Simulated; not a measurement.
**Band gap of ZnCdTeSe (zincblende [001] superlattice) from density functionals to GW**

What gap does each level of theory give for ZnCdTeSe (zincblende [001] superlattice), and in what time?

Main program and level: unnamed code; density functionals, hybrids and G0W0, plane waves, PAW.

### Step 1. Starting point

The cell holds 16 atoms: 4 Cd, 4 Se, 4 Zn and 4 Te. Cell: a = 4.248 Å, b = 4.238 Å, c = 23.997 Å, α = 90.0°, β = 90.0°, γ = 90.0°. It derives from CdSe. Regions: CdSe, 8 atoms (4 Cd and 4 Se); ZnTe, 8 atoms (4 Zn and 4 Te). The structure's axis is c.

Coordinates:

```cif
data_structure
_symmetry_space_group_name_H-M 'P 1'
_symmetry_Int_Tables_number 1
_cell_length_a 4.2478
_cell_length_b 4.2384
_cell_length_c 23.9975
_cell_angle_alpha 90.000
_cell_angle_beta 90.000
_cell_angle_gamma 90.000
_cell_volume 432.04
loop_
_atom_site_label
_atom_site_type_symbol
_atom_site_fract_x
_atom_site_fract_y
_atom_site_fract_z
_atom_site_occupancy
Cd1 Cd 0.00000 0.00000 0.03465 1
Se2 Se 0.50000 0.00000 0.09739 1
Cd3 Cd 0.50000 0.50000 0.16041 1
Se4 Se 0.00000 0.50000 0.22289 1
Cd5 Cd 0.00000 0.00000 0.28578 1
Se6 Se 0.50000 0.00000 0.34827 1
Cd7 Cd 0.50000 0.50000 0.41111 1
Se8 Se 0.00000 0.50000 0.47407 1
Zn9 Zn 0.00000 0.00000 0.52665 1
Te10 Te 0.50000 0.00000 0.58855 1
Zn11 Zn 0.50000 0.50000 0.65074 1
Te12 Te 0.00000 0.50000 0.71297 1
Zn13 Zn 0.00000 0.00000 0.77541 1
Te14 Te 0.50000 0.00000 0.83761 1
Zn15 Zn 0.50000 0.50000 0.90010 1
Te16 Te 0.00000 0.50000 0.96185 1
```

The structure was relaxed with LDA. The runs that relaxed it are not among those shown. Spin-orbit coupling is left out unless a step names it. The default PAW set here is soft_2. Its files were made with PBE.

### Step 2. LDA on the 6×6×2 mesh

Levels along a band path and on the mesh show where this functional puts the band edges.

This step: DFT, LDA, plane waves, PAW.

File input.yaml:

```yaml
crystal:
  lattice:
    - [4.2477516389, 0.0, 0.0]
    - [0.0, 4.2384241086, 0.0]
    - [0.0, 0.0, 23.9974504497]
  atoms:
    - { symbol: Cd, position: [0.0, 0.0, 0.0346465695] }
    - { symbol: Se, position: [0.5, 0.0, 0.097386858] }
    - { symbol: Cd, position: [0.5, 0.5, 0.1604098875] }
    - { symbol: Se, position: [0.0, 0.5, 0.2228865684] }
    - { symbol: Cd, position: [0.0, 0.0, 0.2857756091] }
    - { symbol: Se, position: [0.5, 0.0, 0.3482697111] }
    - { symbol: Cd, position: [0.5, 0.5, 0.4111120699] }
    - { symbol: Se, position: [0.0, 0.5, 0.4740668604] }
    - { symbol: Zn, position: [0.0, 0.0, 0.5266492238] }
    - { symbol: Te, position: [0.5, 0.0, 0.5885479153] }
    - { symbol: Zn, position: [0.5, 0.5, 0.6507445728] }
    - { symbol: Te, position: [0.0, 0.5, 0.7129711919] }
    - { symbol: Zn, position: [0.0, 0.0, 0.7754138374] }
    - { symbol: Te, position: [0.5, 0.0, 0.8376144462] }
    - { symbol: Zn, position: [0.5, 0.5, 0.9001038283] }
    - { symbol: Te, position: [0.0, 0.5, 0.9618497267] }
kpoints:
  mp_grid: { grid: [6, 6, 2] }
  band_path:
    path:
      - [[0.0, 0.0, 0.0], [0.5, 0.0, 0.0], [0.5, 0.5, 0.0], [0.0, 0.5, 0.0], [0.0, 0.0, 0.0], [0.0, 0.0, 0.5], [0.5, 0.0, 0.5], [0.5, 0.5, 0.5], [0.0, 0.5, 0.5], [0.0, 0.0, 0.5]]
      - [[0.5, 0.0, 0.0], [0.5, 0.0, 0.5]]
      - [[0.0, 0.5, 0.0], [0.0, 0.5, 0.5]]
      - [[0.5, 0.5, 0.0], [0.5, 0.5, 0.5]]
    npoints: 10
hamiltonian:
  xc: lda
scf:
  occupations: { method: fermi_dirac, width: 0.02 }
  n_extra_bands: 9
output:
  eigenvalues: true
  write_density: true
  write_potential: true
  elf: true
  volumetric_format: npy
```

Started as:

```console
$ dft run input.yaml --threads 3 --pin off --max-ram 92160MiB --backend cuda --events-out ev --progress --plain --runs-dir out --devices 1 --max-vram 13GiB
```

Numbers of over 12 decimals in the logs are rounded to 6 here.

What it wrote:

```text
scf.n_extra_bands = 9 over 128 filled bands (N_el = 256.0): the run solves 137 bands
GPUs: using 1 of 1 available (devices: 1).
Engine: dft, x86_64-unknown-linux-gnu
Pseudopotentials: kind: paw
Pseudopotential: Cd, paw, valence charge 20, recommended cutoff 420 eV (normal), Cd.paw
Pseudopotential: Se, paw, valence charge 16, recommended cutoff 420 eV (normal), Se.paw
Pseudopotential: Zn, paw, valence charge 12, recommended cutoff 420 eV (normal), Zn.paw
Pseudopotential: Te, paw, valence charge 16, recommended cutoff 420 eV (normal), Te.paw
Functional definition: SPW92
  exchange = slater_x
  correlation = pw_c
device memory: the entry about to start is reckoned to put 8.0 GiB on a device that reports 60.8 GiB free (of which the cap on the GPU budget leaves the run 13.0 GiB)
GPU FFT provider: cuFFT
GPU libraries: cuBLAS 13.8.2, cuFFT 12.4.0, cuSOLVER 12.3.4
Crystal: 16 atoms, lattice volume = 432.045 Å³
Basis set: ecut = 420 eV, 8401 PW (Γ)
Bands: 137, of which v1, the nominal top of the filled ones, is band 128 counted from 1 (127 counted from 0)
Symmetry: 4 space group operations
Space group: Pmm2 (ITA 25), of the structure as read, at distance tolerance 7.6e-5 Å
k-points: 32 of 72
Non-local potential: Cd, projectors of the file, l = 0: 3, l = 1: 2, l = 2: 2, l = 3: 1
Non-local potential: Se, projectors of the file, l = 0: 2, l = 1: 2, l = 2: 3, l = 3: 1
Non-local potential: Zn, projectors of the file, l = 0: 2, l = 1: 2, l = 2: 3, l = 3: 1
Non-local potential: Te, projectors of the file, l = 0: 2, l = 1: 2, l = 2: 2, l = 3: 2
PAW form: soft (Blöchl's): semilocal exchange-correlation on the pseudo side does not see the compensation charge
PAW frozen core: Cd, regenerated for the run's functional, and the local potential with it (the file was generated under x = pbe(κ = 0.804, μ = 0.219515), c = pbe(β = 0.066725))
PAW frozen core: Se, regenerated for the run's functional, and the local potential with it (the file was generated under x = pbe(κ = 0.804, μ = 0.219515), c = pbe(β = 0.066725))
PAW frozen core: Zn, regenerated for the run's functional, and the local potential with it (the file was generated under x = pbe(κ = 0.804, μ = 0.219515), c = pbe(β = 0.066725))
PAW frozen core: Te, regenerated for the run's functional, and the local potential with it (the file was generated under x = pbe(κ = 0.804, μ = 0.219515), c = pbe(β = 0.066725))
PAW one-centre angular grid: Cd, 590 points (default); XC on 64 Gauss nodes
PAW one-centre angular grid: Se, 590 points (default); XC on 64 Gauss nodes
PAW one-centre angular grid: Zn, 590 points (default); XC on 64 Gauss nodes
PAW one-centre angular grid: Te, 590 points (default); XC on 64 Gauss nodes
Initial density: superposition of atomic densities (neutral atoms: chi_scale 0, normalization atom), corrected by the library's trained network
Initial wavefunctions: pseudopotential atomic-orbital guess
GPU buffer pool allocated for 145800 grid points (all kernels)
GPU transforms: local potential and band sums: pruned to the plane-wave sphere, on 30×30×162
Functional: x = slater, c = lda
SCF iter   1: F=—  HF=-94305.926401 eV  |F-HF|=—  |Δ(HF+E_count)|=         —  Δρ=6.13e-3  dr2=1.43e-1  ethr=1.77e-3  ⟨swp⟩=6.0  Hψ=16541  notcnv=0
preconditioner: auto → Resta (q_TF=auto, 2.500 Å⁻¹)  ε∞=6.2  [insulator: Δε(μ)=0.540 eV  Ē_g=9.434 eV  σ=0.020 eV  W_gap=1.00  n_scr=122 (ndim 8)  ℏωp=21.4 eV  f_vac=0.144  D(μ)=0.00/eV (n_scr^D=0)  ε∞_Penn≈6.2]
SCF iter   2: F=—  HF=-94305.889606 eV  |F-HF|=—  |Δ(HF+E_count)|=   3.68e-2  Δρ=2.64e-3  dr2=2.52e-2  ethr=5.57e-5  ⟨swp⟩=2.0  Hψ=7763  notcnv=0  defer=64
SCF iter   3: F=—  HF=-94305.887873 eV  |F-HF|=—  |Δ(HF+E_count)|=   1.73e-3  Δρ=1.14e-3  dr2=4.03e-3  ethr=9.85e-6  ⟨swp⟩=2.0  Hψ=6015  notcnv=0  defer=64
SCF iter   4: F=—  HF=-94305.888914 eV  |F-HF|=—  |Δ(HF+E_count)|=   1.04e-3  Δρ=5.64e-4  dr2=1.08e-3  ethr=1.57e-6  ⟨swp⟩=2.0  Hψ=6103  notcnv=0  defer=64
SCF iter   5: F=—  HF=-94305.886091 eV  |F-HF|=—  |Δ(HF+E_count)|=   2.82e-3  Δρ=1.48e-4  dr2=1.20e-4  ethr=4.20e-7  ⟨swp⟩=2.0  Hψ=5952  notcnv=0  defer=64
SCF iter   6: F=—  HF=-94305.884791 eV  |F-HF|=—  |Δ(HF+E_count)|=   1.30e-3  Δρ=5.39e-5  dr2=1.77e-5  ethr=4.70e-8  ⟨swp⟩=2.0  Hψ=5705  notcnv=0  defer=64
SCF iter   7: F=—  HF=-94305.889403 eV  |F-HF|=—  |Δ(HF+E_count)|=   4.61e-3  Δρ=2.16e-5  dr2=2.22e-6  ethr=6.90e-9  ⟨swp⟩=2.1  Hψ=7929  notcnv=0  defer=64
SCF iter   8: F=—  HF=-94305.889403 eV  |F-HF|=—  |Δ(HF+E_count)|=   4.75e-8  Δρ=1.34e-5  dr2=5.39e-7  ethr=8.66e-10  ⟨swp⟩=2.0  Hψ=7905  notcnv=0  defer=64
SCF iter   9: F=-94305.889403 eV  HF=-94305.889403 eV  |F-HF|=5.93e-8  |Δ(HF+E_count)|=   9.35e-8  Δρ=4.87e-6  dr2=8.43e-8  ethr=3.91e-11  ⟨swp⟩=6.8  Hψ=16132  notcnv=0
SCF 1 converged in 9 iterations: F = -94305.889403 eV  dr2 = 8.43e-8
[...]
device memory: the entry about to start is reckoned to put 7.5 GiB on a device that reports 58.8 GiB free (of which the cap on the GPU budget leaves the run 13.0 GiB)
NSCF: frozen V_eff on 124 k-points
SCF converged after 9 iterations
Free energy (F): -94305.889403 eV
Harris-Foulkes:  -94305.889403 eV  (|F-HF|=5.93e-8)
Internal energy: -94305.889403 eV  (E = F + TS)
E sigma→0 (E₀):  -94305.889403 eV
Entropy (-TS):   -0.000000 eV (-0.000 meV/atom)
Fermi energy:    8.019623 eV
--- Per-component energies (eV) ---
  E_band       = -4616.224413
  E_kinetic    = 3758.029796
  E_local      = -43130.454681  (includes V_loc(G=0)·N_el)
  E_nonlocal   = -947.135093
  E_hartree    = 21026.300986
  E_xc         = -2156.651712
  E_vxc        = -1916.736291  (∫ρ·V_xc dr)
  E_paw        = -48162.004754  (= ΣΔE_a)
  E_vpaw       = -4432.527441  (= ΣTr[D̂ρ^β])
  E_aug_tail   = -0.004319  (compensation charges beyond the density's cutoff)
  E_ewald      = -24714.848559
  E_core_change = 20.878934  (= ΣΔE_core)
  E_smearing   = -0.000000  (= −TS)
  E_closure    = -0.000000  (closes the sum)
  Σ components = -94305.889403   (vs F -94305.889403, Δ=0.00e0)
--- Band table (eV; the first three rows and the last of 32) ---
  k-point 0: bands = [... 124 lower, 7.2182, 7.5269, 7.6675, 7.7757, 8.2539, 9.5935, 9.7720, 9.9617, ... 5 higher]
  k-point 1: bands = [... 124 lower, 7.3064, 7.3114, 7.6396, 7.7602, 8.6804, 9.0718, 9.9296, 9.9548, ... 5 higher]
  k-point 2: bands = [... 124 lower, 7.1525, 7.2070, 7.4025, 7.5843, 9.1694, 9.6465, 10.0699, 10.2140, ... 5 higher]
  k-point 31: bands = [... 124 lower, 5.3670, 5.3734, 5.3789, 5.4457, 10.2257, 10.2344, 10.2948, 10.3563, ... 5 higher]
```

The job ended after 18 s (1 × NVIDIA H100 80GB HBM3 (shared by 6 runs) with 3 threads of AMD EPYC 7R13 (Zen 3), shared host; peak memory 1.7 GiB; 33 s of CPU time).

The column dr2 measures how far the density is from self-consistency, as an energy; F and HF (Harris–Foulkes) agree once it is small.

Numbers from this step:

```yaml
filled_bands: 128
gap: 0.4782 eV
valence_top_at: Γ
conduction_bottom_at: Γ
least_direct_gap: 0.4782 eV
```

Over mesh and path the gap is 0.478 eV, direct, at k = Γ.

### Step 3. LDA+SOC on the 6×6×2 mesh

This run has two-component orbitals with spin-orbit coupling.

This step: DFT, LDA with spin-orbit coupling, plane waves, PAW.

input.yaml, the sections that differ from step 2:

```yaml
kpoints:
  mp_grid: { grid: [6, 6, 2] }
  band_path:
    path:
      - [0.0, 0.0, 0.0]
      - [0.5, 0.0, 0.0]
      - [0.5, 0.5, 0.0]
      - [0.0, 0.5, 0.0]
      - [0.0, 0.0, 0.5]
      - [0.5, 0.0, 0.5]
      - [0.5, 0.5, 0.5]
      - [0.0, 0.5, 0.5]
    npoints: 1
scf:
  occupations: { method: fermi_dirac, width: 0.02 }
  n_extra_bands: 18
magnetization:
  noncollinear: true
  spin_orbit: true
output:
  eigenvalues: true
# crystal, hamiltonian: as in step 2
```

What it wrote:

```text
[...]
GPUs: using 1 of 1 available (devices: 1).
[...]
non-collinear run that drives no moment, with spin-orbit: no starting moment large enough to seed its density (crystal.atoms[].spin), no starting occupations that ask for one, no magnetisation constraint and no magnetic field, so the semilocal B_xc is pinned to zero
[...]
GPU FFT provider: cuFFT
GPU libraries: cuBLAS 13.8.2, cuFFT 12.4.0, cuSOLVER 12.3.4
Crystal: 16 atoms, lattice volume = 432.045 Å³
Basis set: ecut = 420 eV, 8401 PW (Γ)
Bands: 274, of which v1, the nominal top of the filled ones, is band 256 counted from 1 (255 counted from 0)
Symmetry: 4 space group operations + 4 with time reversal
[...]
k-points: 32 of 72
Projection manifold: j_resolved (fully-relativistic pseudo-atomic orbitals)
[...]
GPU buffer pool allocated for 145800 grid points (all kernels)
[...]
site 12: m = (+0.0000, +0.0000, +0.0000) μB, |m| = 0.0000 μB  (R = 1.07 Å)
  site 13: m = (+0.0000, +0.0000, +0.0000) μB, |m| = 0.0000 μB  (R = 1.07 Å)
  site 14: m = (+0.0000, +0.0000, +0.0000) μB, |m| = 0.0000 μB  (R = 1.07 Å)
  site 15: m = (+0.0000, +0.0000, +0.0000) μB, |m| = 0.0000 μB  (R = 1.07 Å)
Free energy (F): -94327.554912 eV
[...]
Internal energy: -94327.554903 eV  (E = F + TS)
E sigma→0 (E₀):  -94327.554908 eV
Entropy (-TS):   -0.000010 eV (-0.001 meV/atom)
Fermi energy:    8.129547 eV
[...]
--- Band table (eV; the first three rows and the last of 32) ---
  k-point 0: bands = [... 252 lower, 7.7947, 7.7947, 7.9867, 7.9867, 8.2667, 8.2667, 9.6101, 9.6101, ... 14 higher]
  k-point 1: bands = [... 252 lower, 7.5587, 7.5587, 7.9646, 7.9646, 8.7290, 8.7290, 9.0794, 9.0794, ... 14 higher]
  k-point 2: bands = [... 252 lower, 7.4246, 7.4448, 7.7307, 7.7388, 9.1759, 9.1864, 9.6401, 9.6646, ... 14 higher]
  k-point 31: bands = [... 252 lower, 5.5362, 5.5362, 5.5653, 5.5653, 10.2205, 10.2205, 10.2296, 10.2296, ... 14 higher]
[key lines of the parts left out:]
SCF converged after 11 iterations
Magnetization: |M| = 0.0000 μB,  M = (+0.0000, +0.0000, +0.0000) μB
```

It took 37 s on 1 × NVIDIA H100 80GB HBM3 (shared by 6 runs) with 3 threads; peak memory 1.8 GiB; 72 s of CPU time.

Numbers from this step:

| Item | Value |
| --- | --- |
| gap | 0.2800 eV |
| valence top at | Γ |
| conduction bottom at | Γ |
| least direct gap | 0.2800 eV |

Over mesh and listed points the gap is 0.280 eV, direct, at k = Γ. LDA+SOC against LDA: 0.280 − 0.478 = −0.198 eV, with the same mesh, set of files (read in its fully relativistic form for the spin-orbit run) and cutoff, and both edges at the same k points. The spin-orbit run sees mesh and listed points alone, so its gap is an upper bound: the coupling can move an edge off these points, the more so as this crystal has no centre of inversion, and the change over the zone, its sign included where it is small, is not known.

### Step 4. HSE06 on the 4×4×1 mesh

HSE06 mixes in a quarter of exact exchange at short range.

This step: DFT, HSE06, plane waves, PAW.

Changes to input.yaml since step 3:

```diff
@@ -23,3 +23,3 @@
 kpoints:
-  mp_grid: { grid: [6, 6, 2] }
+  mp_grid: { grid: [4, 4, 1] }
   band_path:
@@ -36,9 +36,6 @@
 hamiltonian:
-  xc: lda
+  xc: hse06
 scf:
-  occupations: { method: fermi_dirac, width: 0.02 }
-  n_extra_bands: 18
-magnetization:
-  noncollinear: true
-  spin_orbit: true
+  occupations: { method: fixed }
+  n_extra_bands: 9
 output:
```

What it wrote:

```text
[...]
GPUs: using 1 of 1 available (devices: 1).
[...]
davidson cushion auto → on  (no smearing: the cushion is to keep the highest requested band from converging to the state above it; pin scf.eigensolver.cushion to override)
[...]
GPU FFT provider: cuFFT
GPU libraries: cuBLAS 13.8.2, cuFFT 12.4.0, cuSOLVER 12.3.4
Crystal: 16 atoms, lattice volume = 432.045 Å³
Basis set: ecut = 420 eV, 8401 PW (Γ)
[...]
Fermi energy:    7.611098 eV
[...]
--- Band table (eV; the first three rows and the last of 9) ---
  k-point 0: bands = [... 124 lower, 7.0149, 7.3343, 7.4888, 7.6111, 9.1714, 10.4008, 10.6055, 10.7181, ... 5 higher]
  k-point 1: bands = [... 124 lower, 6.8596, 6.9005, 6.9772, 7.2855, 10.3285, 10.5358, 11.1465, 11.2635, ... 5 higher]
  k-point 2: bands = [... 124 lower, 6.5645, 6.5833, 6.6015, 6.6475, 10.3898, 10.4259, 11.1802, 11.2174, ... 5 higher]
  k-point 8: bands = [... 124 lower, 5.0802, 5.0832, 5.0862, 5.1634, 10.7460, 10.7502, 11.0193, 11.0766, ... 5 higher]
[key lines of the parts left out:]
Free energy (F): -96138.020432 eV
```

Run time: 2.7 min. Hardware: 1 × NVIDIA H100 80GB HBM3 (shared by 6 runs) with 3 threads; peak memory 2.3 GiB; 4.8 min of CPU time.

Numbers from this step:

```yaml
gap: 1.560 eV
valence_top_at: Γ
conduction_bottom_at: Γ
least_direct_gap: 1.560 eV
exact_exchange_fraction: 0.25
```

Over mesh and listed points the gap is 1.560 eV, direct, at k = Γ. HSE06 against LDA: 1.560 − 0.478 = +1.082 eV. The runs also differ in mesh (6×6×2 and 4×4×1), so how much of this comes from the functional alone is not known.

[end of part 1 of 2]

[Paths, hosts, dates, memory and timing lines, banners, echoed tables and standing remarks are left out of the program output.]

[Logs are printed without paths, hosts, clocks, repeated set-up lines and the standing remarks that a program may print on its own settings, such as how far it seeks lower states.]

[Runs of the session that timed out or met a known fault of the program may be left out.]

[Cells called generated may have been cut or substituted from an entry of the Crystallography Open Database or the Materials Project.]

[Hosts, paths, dates, database ids (printed as entryN), source tags and the programs' standing remarks are cut or masked in the printed files.]

[Where an RPA ε∞ is given, it is that of the G0W0 mesh and is not shown converged in it. Names of k-points follow the symmetry that the program found, which can be lower than the space group named. Band edges on a path are those of the sampled points; other points can move an edge, and change direct to indirect where valleys lie close.]

[Hybrid gaps are those of their k-mesh and are not shown converged in it.]
